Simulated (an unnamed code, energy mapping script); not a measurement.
# MnI2 in the CdI2 structure: J from the energies of magnetic orders

How strongly do the moments of MnI2 in the CdI2 structure couple under PBE+U (4 eV)? The plan is to run several orders and fit a Heisenberg model.

Main program and level: unnamed code; PBE with U = 4 eV on Mn d, ortho-atomic projectors; plane waves, U on orthogonalised atomic orbitals unless named otherwise, collinear spin, no spin–orbit coupling.

## Step 1: Starting point

The structure is trigonal, space group P-3m1 (No. 164). Conventional cell: a = 4.141 Å, b = 4.141 Å, c = 6.794 Å, α = 90.00°, β = 90.00°, γ = 120.00°. Mn has 6 I at 2.92 Å nearest. Nearest to I lie 3 Mn at 2.92 Å. CdI2 prototype, lattice guessed from radii. Farther neighbours and most contacts between anions are not listed.

This cell was built for the study (CdI2 prototype, lattice guessed from radii), not taken from an experiment; the compound need not form in this structure.

The cell was relaxed beforehand in the unnamed code under PBE with U = 4 eV on Mn d, ortho-atomic projectors, D3(BJ) dispersion, from parallel moments.

The U corrects the self-interaction that lets semilocal functionals spread d and f electrons too far. Its value here is typed, not computed.

## Step 2: Which atoms carry moments

One run in the crystal's own cell, under PBE with U = 3.6 eV on Mn d, ortho-atomic projectors, shows which elements keep a moment. Transition or f elements with 0.3 μB or more enter the spin model; moments induced on other atoms do not.

File input.yaml:

```yaml
crystal:
  lattice:
    - [4.140654171, 0.0, 0.0]
    - [-2.070327085, 3.5859117, 0.0]
    - [0.0, 0.0, 6.794339228]
  atoms:
    - { symbol: Mn, position: [0.0, 0.0, 0.0], spin: 4.5 }
    - { symbol: I, position: [0.333333333, 0.666666667, 0.247666153] }
    - { symbol: I, position: [0.666666667, 0.333333333, 0.752333847] }
magnetization:
  spin_polarized: true
kpoints:
  mp_grid: { grid: [7, 7, 4] }
hamiltonian:
  xc: pbe
  hubbard:
    sites: [{ species: Mn, l: d, u_eff: 3.6 }]
    projectors: ortho-atomic
scf:
  occupations: { method: fermi_dirac, width: 0.05 }
output:
  eigenvalues: true
```

Launch:

```
$ dft run input.yaml --threads 4 --pin off --max-ram 8192MiB --backend cpu --events-out ev --progress --plain --runs-dir out
```

Numbers of over 12 decimals in the logs are rounded to 6 here.

The program printed:

```text
Engine: dft, aarch64-unknown-linux-gnu
Pseudopotentials: kind: paw
Pseudopotential: Mn, paw, valence charge 15, recommended cutoff 420 eV (normal), Mn.paw
Pseudopotential: I, paw, valence charge 17, recommended cutoff 420 eV (normal), I.paw
Functional definition: PBE
  parameter kappa = 0.804
  parameter beta = 0.066725
  exchange = pbe_x(kappa = kappa, mu = beta*pi^2/3)
  correlation = pbe_c(beta = beta)
Crystal: 3 atoms, lattice volume = 100.882 Å³
Basis set: ecut = 420 eV, 1967 PW (Γ)
Bands: 33, of which v1, the nominal top of the filled ones, is band 25 counted from 1 (24 counted from 0)
Symmetry: 12 space group operations
Space group: P-3m1 (ITA 164), of the structure as read, at distance tolerance 4.7e-5 Å
Magnetic group: BNS 164.85 (UNI 1315), of the structure as read, at distance tolerance 4.7e-5 Å
k-points: 28 of 196
Non-local potential: Mn, projectors of the file, l = 0: 3, l = 1: 2, l = 2: 3, l = 3: 1
Non-local potential: I, projectors of the file, l = 0: 2, l = 1: 2, l = 2: 2, l = 3: 2
PAW form: soft (Blöchl's): semilocal exchange-correlation on the pseudo side does not see the compensation charge
PAW one-centre angular grid: Mn, 590 points (default); XC on 64 Gauss nodes
PAW one-centre angular grid: I, 590 points (default); XC on 64 Gauss nodes
Initial density: superposition of atomic densities (chi_scale 0.1, normalization cell, long waves kept (reshape's long-wave potential 0.12 eV rms))
Starting moments: Σ|m| = 4.5 μB on 1 of 3 sites
Initial wavefunctions: pseudopotential atomic-orbital guess
Functional: x = pbe(κ = 0.804, μ = 0.219515), c = pbe(β = 0.066725)
SCF iter   1: F=—  HF=-18927.770215 eV  |F-HF|=—  |Δ(HF+E_count)|=         —  Δρ=1.45e-1 (↑4.52e-2 ↓1.45e-1)  dr2=5.70e1  dr2_m=2.55e0  M=2.908 μB ∫|m|=2.933 μB  β_m=0.30  ethr=3.10e-3  ⟨swp⟩=8.1  Hψ=8662  notcnv=0  defer=2
preconditioner: auto → Kerker (q_TF=auto, 2.419 Å⁻¹)  [metal: Δε(μ)=0.002 eV  Ē_g=9.685 eV  σ=0.050 eV  W_gap=0.01  n_scr=22 (ndim 8)  ℏωp=16.9 eV  f_vac=0.078  D(μ)=8.78/eV (n_scr^D=110)]
spin=Collinear: Kerker preconditioning applied to the charge; magnetization (m = ρ↑ − ρ↓) channel mixes plain (no charge-response kernel on spin).
SCF iter   2: F=—  HF=-18925.242388 eV  |F-HF|=—  |Δ(HF+E_count)|=    2.53e0  Δρ=3.96e-2 (↑2.21e-2 ↓3.96e-2)  dr2=1.57e0  dr2_m=4.48e-1  M=5.000 μB ∫|m|=5.000 μB  β_m=1.00  ethr=3.10e-3  ⟨swp⟩=3.8  Hψ=4776  notcnv=0  defer=81
preconditioner: auto → Resta (q_TF=auto, 2.419 Å⁻¹)  ε∞=4.0  [insulator: Δε(μ)=1.673 eV  Ē_g=9.726 eV  σ=0.050 eV  W_gap=1.00  n_scr=22 (ndim 8)  ℏωp=16.9 eV  f_vac=0.063  D(μ)=0.00/eV (n_scr^D=0)  ε∞_Penn≈4.0]
[...]
SCF iter   6: F=—  HF=-18925.331534 eV  |F-HF|=—  |Δ(HF+E_count)|=   1.18e-1  Δρ=2.94e-3 (↑2.94e-3 ↓5.55e-4)  dr2=7.40e-3  dr2_m=1.78e-3  M=5.000 μB ∫|m|=5.003 μB  β_m=0.58  ethr=3.50e-5  ⟨swp⟩=2.0  Hψ=3362  notcnv=0  defer=168
SCF iter   7: F=—  HF=-18925.329773 eV  |F-HF|=—  |Δ(HF+E_count)|=   1.76e-3  Δρ=4.53e-4 (↑4.53e-4 ↓4.07e-4)  dr2=4.42e-4  dr2_m=9.00e-5  M=5.000 μB ∫|m|=5.003 μB  β_m=0.78  ethr=1.51e-5  ⟨swp⟩=2.0  Hψ=3617  notcnv=0  defer=168
SCF iter   8: F=—  HF=-18925.330272 eV  |F-HF|=—  |Δ(HF+E_count)|=   4.99e-4  Δρ=8.96e-5 (↑8.96e-5 ↓8.46e-5)  dr2=4.70e-5  dr2_m=3.28e-7  M=5.000 μB ∫|m|=5.003 μB  β_m=0.89  ethr=9.03e-7  ⟨swp⟩=2.0  Hψ=2223  notcnv=0  defer=168
SCF iter   9: F=—  HF=-18925.330357 eV  |F-HF|=—  |Δ(HF+E_count)|=   8.50e-5  Δρ=2.59e-5 (↑2.59e-5 ↓2.59e-5)  dr2=4.45e-6  dr2_m=2.16e-7  M=5.000 μB ∫|m|=5.003 μB  β_m=0.95  ethr=9.59e-8  ⟨swp⟩=2.0  Hψ=2399  notcnv=0  defer=168
SCF iter  10: F=—  HF=-18925.330367 eV  |F-HF|=—  |Δ(HF+E_count)|=   1.04e-5  Δρ=9.73e-6 (↑8.39e-6 ↓9.73e-6)  dr2=4.42e-7  dr2_m=2.00e-9  M=5.000 μB ∫|m|=5.003 μB  β_m=0.96  ethr=9.08e-9  ⟨swp⟩=2.0  Hψ=2237  notcnv=0  defer=168
SCF iter  11: F=-18925.330368 eV  HF=-18925.330368 eV  |F-HF|=8.34e-8  |Δ(HF+E_count)|=   6.36e-7  Δρ=4.26e-6 (↑4.26e-6 ↓3.46e-6)  dr2=5.70e-8  dr2_m=4.09e-10  M=5.000 μB ∫|m|=5.003 μB  ethr=2.04e-10  ⟨swp⟩=11.4  Hψ=8145  notcnv=0
SCF 1 converged in 11 iterations: F = -18925.330368 eV  dr2 = 5.70e-8
[...]
SCF converged after 11 iterations
Magnetization: 5.0000 μB (27.0000 up, 22.0000 down)
Absolute magnetization: 5.0021 μB (∫|ρ↑−ρ↓|, with the PAW one-centre terms)
Spin contamination: 0.0130 ħ² per cell (⟨S²⟩ above its minimum at these occupations)
Per-site moments (μB) at R_I (Å): [(4.624082, 1.205924), (0.050229, 1.205924), (0.050229, 1.205924)]
Free energy (F): -18925.330368 eV
Harris-Foulkes:  -18925.330368 eV  (|F-HF|=8.34e-8)
Internal energy: -18925.330368 eV  (E = F + TS)
E sigma→0 (E₀):  -18925.330368 eV
Fermi energy:    7.686299 eV
--- Per-component energies (eV) ---
  E_band       = -1111.100866
  E_kinetic    = 673.900403
  E_local      = -6842.169210  (includes V_loc(G=0)·N_el)
  E_nonlocal   = 72.317868
  E_hartree    = 3266.982868
  E_xc         = -365.730959
  E_vxc        = -397.190363  (∫ρ·V_xc dr)
  E_hubbard    = 0.489627  (on-site DFT+U / exact-exchange correction)
  E_vhub       = -8.528718  (the Hubbard potential's part of the band-sum identity)
  E_paw        = -10940.335956  (= ΣΔE_a)
  E_vpaw       = -1143.403162  (= ΣTr[D̂ρ^β])
  E_aug_tail   = -0.000019  (compensation charges beyond the density's cutoff)
  E_ewald      = -4790.784989
  E_smearing   = -0.000000  (= −TS)
  E_closure    = 0.000000  (closes the sum)
  Σ components = -18925.330368   (vs F -18925.330368, Δ=0.00e0)
--- Band table (eV; the first three rows and the last of 56) ---
  k-point 0 ↑: bands = [... 21 lower, 2.7831, 5.8727, 5.8727, 5.9605, 6.2656, 6.2656, 9.4290, 10.6756, ... 4 higher]
  k-point 1 ↑: bands = [... 21 lower, 3.0185, 5.2438, 5.8003, 5.8003, 6.3510, 6.3510, 10.0563, 10.7440, ... 4 higher]
  k-point 2 ↑: bands = [... 21 lower, 3.5169, 4.3721, 5.7453, 5.7453, 6.4191, 6.4191, 10.6611, 10.7721, ... 4 higher]
  k-point 27 ↓: bands = [... 21 lower, 5.1791, 9.5593, 9.6328, 9.6954, 9.9008, 9.9900, 11.5541, 12.1565, ... 4 higher]
Occupation matrices written to <dir>
```

Wall time 3.3 s (4 threads of Arm Neoverse V1, shared host); peak memory 0.5 GiB.

Spin moment in the sphere by atom:

```csv
atom,spin moment in the sphere (μB)
Mn1,4.62
I2,0.05
I3,0.05
```

The run ends ferromagnetic; Mn carries the moments.

## Step 3: Seed run in the crystal's own cell

A corrected shell can settle in several orbital fillings. One parallel run, with an occupation width a fifth wider than the orders use, therefore is to supply the occupation matrices. All orders start from them.

Changes to input.yaml since step 2:

```diff
@@ -16,6 +16,6 @@
   hubbard:
-    sites: [{ species: Mn, l: d, u_eff: 3.6 }]
+    sites: [{ species: Mn, l: d, u_eff: 4.0 }]
     projectors: ortho-atomic
 scf:
-  occupations: { method: fermi_dirac, width: 0.05 }
+  occupations: { method: fermi_dirac, width: 0.06 }
 output:
```

The program printed:

```text
[...]
Crystal: 3 atoms, lattice volume = 100.882 Å³
Basis set: ecut = 420 eV, 1967 PW (Γ)
Bands: 33, of which v1, the nominal top of the filled ones, is band 25 counted from 1 (24 counted from 0)
Symmetry: 12 space group operations
[...]
k-points: 28 of 196
[...]
Starting moments: Σ|m| = 4.5 μB on 1 of 3 sites
[...]
SCF iter   1: F=—  HF=-18927.375964 eV  |F-HF|=—  |Δ(HF+E_count)|=         —  Δρ=1.16e-1 (↑4.44e-2 ↓1.16e-1)  dr2=4.13e1  dr2_m=1.30e0  M=3.506 μB ∫|m|=3.506 μB  β_m=0.30  ethr=3.10e-3  ⟨swp⟩=8.1  Hψ=8682  notcnv=0  defer=1
[...]
SCF iter  11: F=-18925.277156 eV  HF=-18925.277156 eV  |F-HF|=4.11e-8  |Δ(HF+E_count)|=   4.67e-7  Δρ=1.68e-6 (↑1.68e-6 ↓1.64e-6)  dr2=1.67e-8  dr2_m=3.85e-11  M=5.000 μB ∫|m|=5.003 μB  ethr=2.04e-10  ⟨swp⟩=11.4  Hψ=7876  notcnv=0
SCF 1 converged in 11 iterations: F = -18925.277156 eV  dr2 = 1.67e-8
[...]
SCF converged after 11 iterations
Magnetization: 5.0000 μB (27.0000 up, 22.0000 down)
Absolute magnetization: 5.0026 μB (∫|ρ↑−ρ↓|, with the PAW one-centre terms)
[...]
Per-site moments (μB) at R_I (Å): [(4.638295, 1.205924), (0.045009, 1.205924), (0.045009, 1.205924)]
Free energy (F): -18925.277156 eV
[...]
Internal energy: -18925.277156 eV  (E = F + TS)
E sigma→0 (E₀):  -18925.277156 eV
Fermi energy:    7.741870 eV
[...]
--- Band table (eV; the first three rows and the last of 56) ---
  k-point 0 ↑: bands = [... 21 lower, 2.7076, 5.8793, 5.8793, 5.9683, 6.2494, 6.2494, 9.4241, 10.6721, ... 4 higher]
  k-point 1 ↑: bands = [... 21 lower, 2.9645, 5.2500, 5.8066, 5.8066, 6.3350, 6.3350, 10.0509, 10.7399, ... 4 higher]
  k-point 2 ↑: bands = [... 21 lower, 3.4799, 4.3803, 5.7521, 5.7521, 6.4027, 6.4027, 10.6536, 10.7675, ... 4 higher]
  k-point 27 ↓: bands = [... 21 lower, 5.1984, 9.6989, 9.7746, 9.8274, 10.0338, 10.1065, 11.5560, 12.1600, ... 4 higher]
Occupation matrices written to <dir>
```

Elapsed: 3.3 s, on 4 threads; peak memory 0.5 GiB; 12 s of CPU time.

This step gave:

| Item | Value |
| --- | --- |
| final state | ferromagnetic |
| electrons in the corrected shells | 5.269 e |
| largest moment | 4.638 μB |

## Step 4: Parallel start in cell A (6 atoms)

The parallel order is the zero of energy for this cell and mesh.

File input.yaml:

```yaml
crystal:
  lattice:
    - [-4.140654171, 0.0, 0.0]
    - [0.0, 0.0, -6.794339228]
    - [-1.0e-09, -7.1718234, 0.0]
  atoms:
    - { symbol: Mn, position: [0.5, 0.0, 0.5], spin: 4.5 }
    - { symbol: Mn, position: [0.0, 0.0, 0.0], spin: 4.5 }
    - { symbol: I, position: [0.500000001, 0.752333847, 0.166666666] }
    - { symbol: I, position: [0.0, 0.752333847, 0.666666666] }
    - { symbol: I, position: [0.0, 0.247666153, 0.333333334] }
    - { symbol: I, position: [0.499999999, 0.247666153, 0.833333334] }
magnetization:
  spin_polarized: true
kpoints:
  mp_grid: { grid: [6, 4, 4] }
hamiltonian:
  xc: pbe
  hubbard:
    sites:
      - { species: Mn, l: d, u_eff: 4.0 }
      - { site: 0, l: d, u_eff: 4.0, starting_ns: [{ spin: up, occupation_matrix: mn1_major }, { spin: down, occupation_matrix: mn1_minor }] }
      - { site: 1, l: d, u_eff: 4.0, starting_ns: [{ spin: up, occupation_matrix: mn1_major }, { spin: down, occupation_matrix: mn1_minor }] }
    projectors: ortho-atomic
    occupation_matrices:
      mn1_major:
        matrix:
          - [0.999, 0.0, 0.0, 0.0, 0.0]
          - [0.0, 0.998, 0.0, 0.0, -0.001]
          - [0.0, 0.0, 0.998, -0.001, 0.0]
          - [0.0, 0.0, -0.001, 0.998, 0.0]
          - [0.0, -0.001, 0.0, 0.0, 0.998]
      mn1_minor:
        matrix:
          - [0.018, 0.0, 0.0, 0.0, 0.0]
          - [0.0, 0.08, 0.0, 0.0, 0.044]
          - [0.0, 0.0, 0.08, 0.044, 0.0]
          - [0.0, 0.0, 0.044, 0.049, 0.0]
          - [0.0, 0.044, 0.0, 0.0, 0.049]
scf:
  occupations: { method: fermi_dirac, width: 0.05 }
output:
  eigenvalues: true
  write_density: true
  write_potential: true
  elf: true
  volumetric_format: npy
```

The program printed:

```text
[...]
Crystal: 6 atoms, lattice volume = 201.765 Å³
Basis set: ecut = 420 eV, 3941 PW (Γ)
Bands: 65, of which v1, the nominal top of the filled ones, is band 49 counted from 1 (48 counted from 0)
Symmetry: 8 space group operations
[...]
k-points: 40 of 96
[...]
Starting moments: Σ|m| = 9 μB on 2 of 6 sites
[...]
SCF iter   1: F=—  HF=-37854.918888 eV  |F-HF|=—  |Δ(HF+E_count)|=         —  Δρ=1.07e-1 (↑4.41e-2 ↓1.07e-1)  dr2=7.35e1  dr2_m=1.99e0  M=7.719 μB ∫|m|=7.719 μB  β_m=0.30  ethr=3.10e-3  ⟨swp⟩=7.9  Hψ=21836  notcnv=0  defer=26
[...]
SCF iter  13: F=-37850.554074 eV  HF=-37850.554074 eV  |F-HF|=2.40e-8  |Δ(HF+E_count)|=   2.54e-8  Δρ=1.55e-6 (↑1.55e-6 ↓1.02e-6)  dr2=2.50e-8  dr2_m=2.38e-10  M=10.000 μB ∫|m|=10.006 μB  ethr=1.01e-11  ⟨swp⟩=1.5  Hψ=15054  notcnv=0
SCF 1 converged in 13 iterations: F = -37850.554074 eV  dr2 = 2.50e-8
[...]
SCF converged after 13 iterations
an eigenvalue changed by more than its tolerance at an iteration that met the thresholds in force, so the SCF went on 2 times, its first undamped step at iteration 12: the last check found none over its tolerance
Magnetization: 10.0000 μB (54.0000 up, 44.0000 down)
Absolute magnetization: 10.0052 μB (∫|ρ↑−ρ↓|, with the PAW one-centre terms)
[...]
Per-site moments (μB) at R_I (Å): [(4.638290, 1.205924), (4.638290, 1.205924), (0.045012, 1.205924), (0.045012, 1.205924), (0.045012, 1.205924), (0.045012, 1.205924)]
Free energy (F): -37850.554074 eV
[...]
Internal energy: -37850.554074 eV  (E = F + TS)
E sigma→0 (E₀):  -37850.554074 eV
Fermi energy:    7.735700 eV
[...]
--- Specified on-site occupations, and those of the state reported ---
  electrons in the specified blocks: 10.5340 specified, 10.5374 found
  site 1 (l=d) ↓: largest change of an orbital's occupation 0.0006; electrons 0.2760 specified, 0.2773 found; spectral distance 0.0007
[...]
site 1 (l=d) ↑: largest change of an orbital's occupation 0.0005; electrons 4.9910 specified, 4.9914 found; spectral distance 0.0008
[...]
--- Band table (eV; the first three rows and the last of 80) ---
  k-point 0 ↑: bands = [... 45 lower, 3.9754, 4.5408, 5.6302, 5.8793, 5.8793, 5.9683, 6.2375, 6.2494, ... 12 higher]
  k-point 1 ↑: bands = [... 45 lower, 4.0558, 4.7036, 5.1148, 5.6034, 5.6583, 5.8249, 6.1192, 6.2598, ... 12 higher]
  k-point 2 ↑: bands = [... 45 lower, 4.0248, 4.7315, 4.7315, 5.1167, 5.1167, 6.0519, 6.0519, 6.3051, ... 12 higher]
  k-point 39 ↓: bands = [... 45 lower, 9.1556, 9.7625, 9.7625, 9.8104, 9.8104, 10.1359, 10.1359, 10.1907, ... 12 higher]
Occupation matrices written to <dir>
```

Elapsed: 33 s, on 4 threads; peak memory 1.2 GiB.

Spin moment in the sphere by atom:

```
atom  spin moment in the sphere (μB)
 Mn1                            4.64
 Mn2                            4.64
  I3                            0.05
  I4                            0.05
  I5                            0.05
  I6                            0.05
```

The run ends ferromagnetic.

Spin density in the bc plane at fractional x = 0.000, with atoms of Mn and I within 0.2 Å of it.

Ten even steps from '_' (0.0 e/Å³) to '@' (7.7 e/Å³), each cell a mean:
```
**::______________________________..==
..__________________________________..
______________________________________
______________________________________
______________________________________
______________________________________
______________________________________
______________________________________
______________________________________
______________________________________
______________________________________
______________________________________
______________________________________
______________________________________
______________________________________
______________________________________
______________________________________
______________________________________
--..________________________________::
@@--______________________________..**
```
Columns run along b (6.8 Å), rows up along c (7.2 Å). Atoms in or near the plane, at fractional coordinates: Mn at (0.00, 0.00), I at (0.75, 0.67), I at (0.25, 0.33).

ELF in the bc plane at fractional x = 0.000, with atoms of Mn and I within 0.2 Å of it. It is the smooth field of the valence electrons, not physical close to the nuclei.

Ten even steps from '_' (0.00) to '@' (0.87), each cell a mean:
```
@@##--....__________________......==%%
++--......____________..::------..::==
..........__________..==**######++::..
....________________==##%%%%##%%%%**--
::________________..**%%%%**++**####++
::________________--%%%%##==::--**##**
::________________--%%%%**--==::++####
::________________::##%%##==--==**##**
....::--======::____++%%%%##****####++
..::++####%%%%**::__::**%%%%######**::
::++########%%%%**..__::++******==::..
--####**==++**%%%%==____....::::..____
==##**==::--++##%%**..______________..
++##**==----++##%%**..______________..
==####**====**%%%%++________________..
::**%%########%%##--________________..
..::++##%%%%%%##==..__________........
--::::--++++++--..____________......--
##++::........________________....--**
@@##--....____________________....++@@
```
Columns run along b (6.8 Å), rows up along c (7.2 Å). Atoms in or near the plane, at fractional coordinates: Mn at (0.00, 0.00), I at (0.75, 0.67), I at (0.25, 0.33).

(Part 1 of 3 ends here.)

[Logs and program files are shortened in this print: banners, set-up blocks, solver, clock and traceback lines can be left out without a mark of their own.]

[Logs are printed without paths, hosts, clocks, repeated set-up lines and the standing remarks that a program may print on its own settings, such as how far it seeks lower states.]

[Hosts, paths, dates, database ids (printed as entryN), source tags and the programs' standing remarks are cut or masked in the printed files.]

[Where a cell is said to come from a database of computed structures, the database is the Materials Project.]
